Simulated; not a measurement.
# Effective band structure of YSc3Si4 (Y on 25 % of the Sc sites, one arrangement), part 3 of 3

Aim: the bands of YSc3Si4 (Y on 25 % of the Sc sites, one arrangement) unfolded onto the small cell's zone, to see what the second element does to them.

DFT, LDA, plane-wave PAW, default files, scalar-relativistic.

So far: Set-up; Relaxing the atoms; Effective bands.

The structure was built from a prototype and need not be the compound's stable phase.

## (3) Effective bands (continued)

Maxima picked by a test of local sharpness, so broad peaks and shoulders can be missing; peaks within 0.45 eV of a curve's cut are left out. Valence peaks, by row:

| photon energy (eV) | binding energy (eV) | height (% of the maximum within 13 eV) | main shell | its share (%) |
| --- | --- | --- | --- | --- |
| 21.2 | 6 | 13.56 | Sc 3d | 39.46 |
| 21.2 | 1.9 | 71.28 | Sc 3d | 54.08 |
| 21.2 | 0.55 | 100 | Sc 3d | 61.82 |
| 21.2 | 0.2 | 87.63 | Sc 3d | 64.36 |
| 60 | 27.7 | 8.545 | Sc 3p | 90.55 |
| 60 | 21.95 | 12.77 | Y 4p | 93.9 |
| 60 | 9.6 | 11.75 | Si 3s | 61.04 |
| 60 | 6 | 18.68 | Sc 3d | 41.92 |
| 60 | 1.95 | 82.44 | Sc 3d | 67.59 |
| 60 | 0.55 | 100 | Sc 3d | 90.44 |
| 60 | 0.2 | 89.25 | Sc 3d | 92.44 |
| 100 | 27.7 | 100.9 | Sc 3p | 99.22 |
| 100 | 22.05 | 10.01 | Y 4p | 53.18 |
| 100 | 9.6 | 15.19 | Si 3s | 63.06 |
| 100 | 6 | 22.54 | Si 3s | 44.56 |
| 100 | 1.95 | 92.91 | Sc 3d | 58.03 |
| 100 | 0.55 | 100 | Sc 3d | 87.5 |
| 100 | 0.2 | 88.45 | Sc 3d | 90.26 |
| 1487 | 27.7 | 881.9 | Sc 3p | 98.19 |
| 1487 | 21.95 | 590.5 | Y 4p | 93.93 |
| 1487 | 9.7 | 91.33 | Si 3s | 80.56 |
| 1487 | 6.05 | 97.92 | Si 3s | 78.75 |
| 1487 | 3.2 | 67.41 | Si 3p | 34.21 |
| 1487 | 2.05 | 100 | Si 3p | 39.24 |
| 1487 | 0.6 | 76.34 | Y 4d | 50.41 |
| 5950 | 27.7 | 331 | Sc 3p | 95.1 |
| 5950 | 21.95 | 586 | Y 4p | 97.63 |
| 5950 | 9.75 | 97.77 | Si 3s | 82.81 |
| 5950 | 6.1 | 100 | Si 3s | 85 |
| 5950 | 3.35 | 45.4 | Si 3s | 43.84 |
| 5950 | 2.4 | 49.65 | Si 3s | 41.02 |
| 5950 | 0.65 | 28.5 | Y 4d | 30.4 |

The intensity has structure finer than the step of the table below, so its rows give means over 1 eV, whole bins alone (the curve runs from -29.6 to 1.38 eV). Peaks (eV: height): Sc L-alpha -0.5: 99.9; Y L-beta2 -0.9: 100.0; Si K-beta -2.2: 99.9; Si K-beta, E along x -2.0: 141; Si K-beta, E along y -2.3: 97.9.

Shapes are the site's partial DOS without matrix elements, which overweights lines from ligand s bands. Intensity against emission energy less the core level's binding energy, zero at the Fermi level; means over each step; values in % of the unpolarised maximum:

| emission energy less the core level's binding energy (eV) | Sc L-alpha | Y L-beta2 | Si K-beta | Si K-beta, E along x | Si K-beta, E along y | Si K-beta, E along z | Si L2,3 |
| --- | --- | --- | --- | --- | --- | --- | --- |
| -29 | 0.122 | 0.575 | 0.737 | 0.887 | 0.668 | 0.655 | 0.532 |
| -28 | 0.196 | 0.721 | 1.15 | 1.39 | 1.04 | 1.02 | 0.866 |
| -27 | 0.176 | 0.720 | 1.02 | 1.23 | 0.926 | 0.912 | 0.758 |
| -26 | 0.112 | 0.640 | 0.637 | 0.749 | 0.585 | 0.575 | 0.484 |
| -25 | 0.0873 | 0.623 | 0.466 | 0.536 | 0.435 | 0.426 | 0.402 |
| -24 | 0.0943 | 0.707 | 0.494 | 0.567 | 0.466 | 0.450 | 0.461 |
| -23 | 0.141 | 0.899 | 0.752 | 0.875 | 0.706 | 0.674 | 0.736 |
| -22 | 0.198 | 1.06 | 1.02 | 1.18 | 0.959 | 0.914 | 1.06 |
| -21 | 0.153 | 0.987 | 0.749 | 0.838 | 0.719 | 0.690 | 0.800 |
| -20 | 0.107 | 0.861 | 0.461 | 0.487 | 0.453 | 0.444 | 0.597 |
| -19 | 0.0975 | 0.828 | 0.360 | 0.354 | 0.362 | 0.363 | 0.596 |
| -18 | 0.102 | 0.874 | 0.339 | 0.312 | 0.349 | 0.357 | 0.680 |
| -17 | 0.115 | 0.975 | 0.357 | 0.308 | 0.374 | 0.388 | 0.831 |
| -16 | 0.134 | 1.13 | 0.401 | 0.326 | 0.428 | 0.450 | 1.07 |
| -15 | 0.164 | 1.36 | 0.477 | 0.362 | 0.519 | 0.551 | 1.46 |
| -14 | 0.210 | 1.71 | 0.601 | 0.417 | 0.670 | 0.716 | 2.15 |
| -13 | 0.290 | 2.28 | 0.821 | 0.500 | 0.953 | 1.01 | 3.60 |
| -12 | 0.466 | 3.32 | 1.30 | 0.633 | 1.64 | 1.63 | 7.85 |
| -11 | 1.09 | 5.49 | 2.80 | 0.901 | 3.99 | 3.51 | 29.9 |
| -10 | 2.86 | 9.12 | 6.00 | 1.35 | 7.92 | 8.74 | 83.3 |
| -9 | 4.09 | 12.5 | 8.00 | 1.71 | 7.35 | 14.9 | 84.8 |
| -8 | 4.75 | 15.2 | 8.67 | 2.27 | 6.21 | 17.5 | 67.7 |
| -7 | 6.67 | 19.1 | 11.0 | 3.83 | 12.1 | 17.0 | 77.5 |
| -6 | 9.18 | 23.1 | 14.9 | 8.48 | 22.3 | 13.9 | 90.2 |
| -5 | 7.53 | 27.1 | 23.2 | 23.7 | 26.0 | 19.9 | 34.2 |
| -4 | 15.3 | 41.1 | 51.0 | 53.7 | 50.8 | 48.6 | 20.8 |
| -3 | 32.9 | 65.2 | 79.5 | 87.0 | 82.5 | 69.0 | 22.9 |
| -2 | 63.1 | 89.5 | 91.7 | 132 | 86.7 | 56.9 | 18.5 |
| -1 | 83.0 | 98.4 | 47.2 | 68.6 | 37.7 | 34.9 | 7.57 |
| 0 | 62.3 | 71.9 | 19.4 | 19.6 | 15.5 | 22.1 | 3.28 |

Sums over each group's atoms; left-over states aren't shared out by site. Site centres, by row:

| group | element | shell | occupied states | centre of occupied part (eV) | centre up to the window's top (eV) |
| --- | --- | --- | --- | --- | --- |
| Sc | Sc | 4s | 4.263 | -5.952 | -5.033 |
| Sc | Sc | 3p | 53.31 | -27.7 | -27.7 |
| Sc | Sc | 3d | 18.25 | -2.141 | -0.133 |
| Y | Y | 5s | 1.429 | -5.919 | -5.148 |
| Y | Y | 4p | 17.5 | -21.95 | -21.95 |
| Y | Y | 4d | 7.231 | -2.737 | -1.167 |
| Si | Si | 3s | 15.3 | -7.592 | -7.183 |
| Si | Si | 3p | 36.49 | -3.649 | -3.173 |

Table of broadened DOS, unweighted empty DOS by E, zero at the Fermi level; read off at these points:

| E (eV) | broadened DOS, unweighted empty DOS (states/eV/cell) |
| --- | --- |
| -0.93 | 1.6e-4 |
| -0.82 | 0.00112 |
| -0.72 | 0.00621 |
| -0.62 | 0.0285 |
| -0.53 | 0.108 |
| -0.42 | 0.342 |
| -0.33 | 0.899 |
| -0.23 | 1.98 |
| -0.12 | 3.71 |
| -0.03 | 5.95 |
| 0.07 | 8.29 |
| 0.17 | 10.3 |
| 0.28 | 11.5 |
| 0.38 | 12.1 |
| 0.47 | 12.3 |
| 0.57 | 12.3 |
| 0.68 | 12.3 |
| 0.78 | 12.4 |
| 0.88 | 12.5 |
| 0.97 | 12.8 |
| 1.07 | 13.4 |
| 1.18 | 14.3 |
| 1.27 | 15.4 |
| 1.38 | 16.6 |
| 1.48 | 17.7 |
| 1.57 | 18.8 |

Recipe: projected DOS times atomic cross section and asymmetry factor (linear light, 0° from the polarisation), occupied states only, Fermi edge at 300 K, a Lorentzian width of 0.1 eV growing by 0.08 eV per eV of binding energy, and a resolution of 0.15 eV. Curves are cut 10 eV under the photon energy, above any shell that the free atom's threshold puts out of reach, or at the lower edge of the window: 11.2 eV at 21.2 eV, 29.6 eV at 60 eV, 29.6 eV at 100 eV, 29.6 eV at 1486.7 eV and 29.6 eV at 5950 eV. A star in tables and legends marks shells that hold the states left over by the projection (0.8 % of the filled ones), a stand-in for orbitals that the files don't project on. Matrix elements of the solid and inelastic losses aren't modelled, nor non-dipole terms, which matter above 3 keV.

Share of each shell in the spectrum's area (%), by photon energy:

| shell | 21.2 eV | 60 eV | 100 eV | 1486.7 eV | 5950 eV |
| --- | --- | --- | --- | --- | --- |
| Sc 4s | 0.8 | 0.8 | 0.6 | 0.9 | 2.1 |
| Sc 3p | 0.0 | 6.1 | 44.3 | 53.7 | 30.2 |
| Sc 3d | 52.0 | 54.7 | 29.6 | 0.6 | 0.1 |
| Si 3s | 4.2 | 10.5 | 7.9 | 8.4 | 14.4 |
| Si 3p | 6.7 | 17.5 | 14.9 | 2.2 | 0.7 |
| Y 4p | 0.0 | 8.7 | 2.2 | 31.7 | 50.6 |
| Y 4d | 35.9 | 1.4 | 0.3 | 2.2 | 0.8 |

Cross sections used, in Mb an electron:

| shell | 21.2 eV | 60 eV | 100 eV | 1486.7 eV | 5950 eV |
| --- | --- | --- | --- | --- | --- |
| Sc 4s | 0.085 | 0.041 | 0.021 | 2.0e-4 | 8.6e-6 |
| Sc 3p | - | 0.15 | 0.22 | 0.0015 | 2.0e-5 |
| Sc 3d | 3.1 | 1.0 | 0.33 | 5.7e-5 | 1.7e-7 |
| Si 3s | 0.13 | 0.15 | 0.076 | 5.3e-4 | 1.6e-5 |
| Si 3p | 0.15 | 0.13 | 0.070 | 8.8e-5 | 7.5e-7 |
| Y 4p | - | 0.17 | 0.062 | 0.0021 | 6.8e-5 |
| Y 4d | 4.2 | 0.040 | 0.028 | 4.0e-4 | 3.3e-6 |

States with weight above 0.08 nearest the zero at Y of the zone, within the window kept, -9.0 to 2.5 eV (levels that the program groups as degenerate share a row):

| E (eV) | weight, total |
| --- | --- |
| -1.96 | 0.92 |
| -1.79 | 0.09 |
| -1.77 | 0.50 |
| -1.75 | 0.51 |
| -1.68 | 0.83 |
| -1.00 | 0.91 |
| -0.56 | 0.90 |
| 1.20 | 0.95 |
| 1.35 | 0.89 |
| 1.76 | 0.82 |

States with weight above 0.08 nearest the zero at C0 of the zone, within the window kept, -9.0 to 2.5 eV (levels that the program groups as degenerate share a row):

| E (eV) | weight, total |
| --- | --- |
| -1.78 | 0.65 |
| -1.76 | 0.14 |
| 0.49 | 0.95 |
| 0.71 | 0.94 |
| 1.32 | 0.92 |
| 1.65 | 0.23 |
| 1.68 | 0.70 |
| 1.71 | 0.85 |
| 1.87 | 0.11 |
| 2.00 | 0.43 |

States with weight above 0.08 nearest the zero at Σ0 of the zone, within the window kept, -9.0 to 2.5 eV (levels that the program groups as degenerate share a row):

| E (eV) | weight, total |
| --- | --- |
| -1.78 | 0.65 |
| -1.76 | 0.14 |
| 0.49 | 0.95 |
| 0.71 | 0.94 |
| 1.32 | 0.92 |
| 1.65 | 0.23 |
| 1.68 | 0.70 |
| 1.71 | 0.85 |
| 1.87 | 0.11 |
| 2.00 | 0.43 |

The largest force component on a free atom is 0.037 eV/Å, a little over the usual target of 0.03 eV/Å. At the Fermi level the DOS is 13.28 states/eV a cell, and on the broadened curves Sc 3d holds 60 % of the total there.

## (4) Results

- least gap of the main run, on its meshes and path: under 0.05 eV or none
- weight of the stored levels near the edges (6 eV each way at most) held by levels of under half a state: 27 %, in 23.0 levels a point
- strongest listed peak within 13 eV of the zero, at 1486.7 eV: 2.0 eV binding, led by Si 3p
- strongest listed peak within 13 eV of the zero, at 21.2 eV: 0.6 eV binding, mostly Sc 3d
- Sc 3d centre of the filled part: -2.14 eV (2.0 states an atom)

In YSc3Si4 (Y on 25 % of the Sc sites, one arrangement), 54 % of the unfolded weight of the stored levels near the edges (6 eV each way at most) lies in levels of weight 0.8 or more, which follow one band of the small cell, and 27 % in levels under 0.5 (counting the strongest levels, 40 or so a point); close or degenerate levels can share a band's weight without a visible splitting, and the cell has no clear gap on its mesh. At 21.2 eV the valence spectrum has its highest listed peaks within 10.8 eV at 0.2 eV (Sc 3d), 0.6 eV (Sc 3d) and 1.9 eV (Sc 3d). At 1486.7 eV the valence spectrum has its highest listed peaks within 13 eV at 0.6 eV (Y 4d), 2.0 eV (mixed, Si 3p leading), 3.2 eV (mixed, Si 3p leading), 6.0 eV (Si 3s) and 9.7 eV (Si 3s), and the deeper Sc 3p line at 27.7 eV is higher still (without the spin–orbit splitting that a measurement shows). The shell named is the one with most of the intensity, cross sections included, not always the one with most states there. Point labels of the unfolded spectra are those of the small cell's ideal zone; band tables of other cells use their own zones, and a strained cell shifts the points a little. One cell of 24 atoms and one direction of each star were sampled; over many such cells the split levels would merge into broadened bands.

Measured cost of the runs behind these results (LDA, YSc3Si4, 24 atoms, k-mesh 4×4×4, cutoff 420 eV), all on 4 threads of Arm Neoverse V2, shared host:

| run | wall time |
| --- | --- |
| relaxation of atoms | 2.3 min |
| SCF, states at listed k-points, fields at the nuclei and DOS | 2.6 min |

[Hosts, paths, dates, database ids (printed as entryN), source tags and the programs' standing remarks are cut or masked in the printed files.]

[Maps of the electrostatic potential energy from the program leave out the sawtooth potential of an applied field or a dipole correction, so their vacuum need not be flat; work functions include it.]
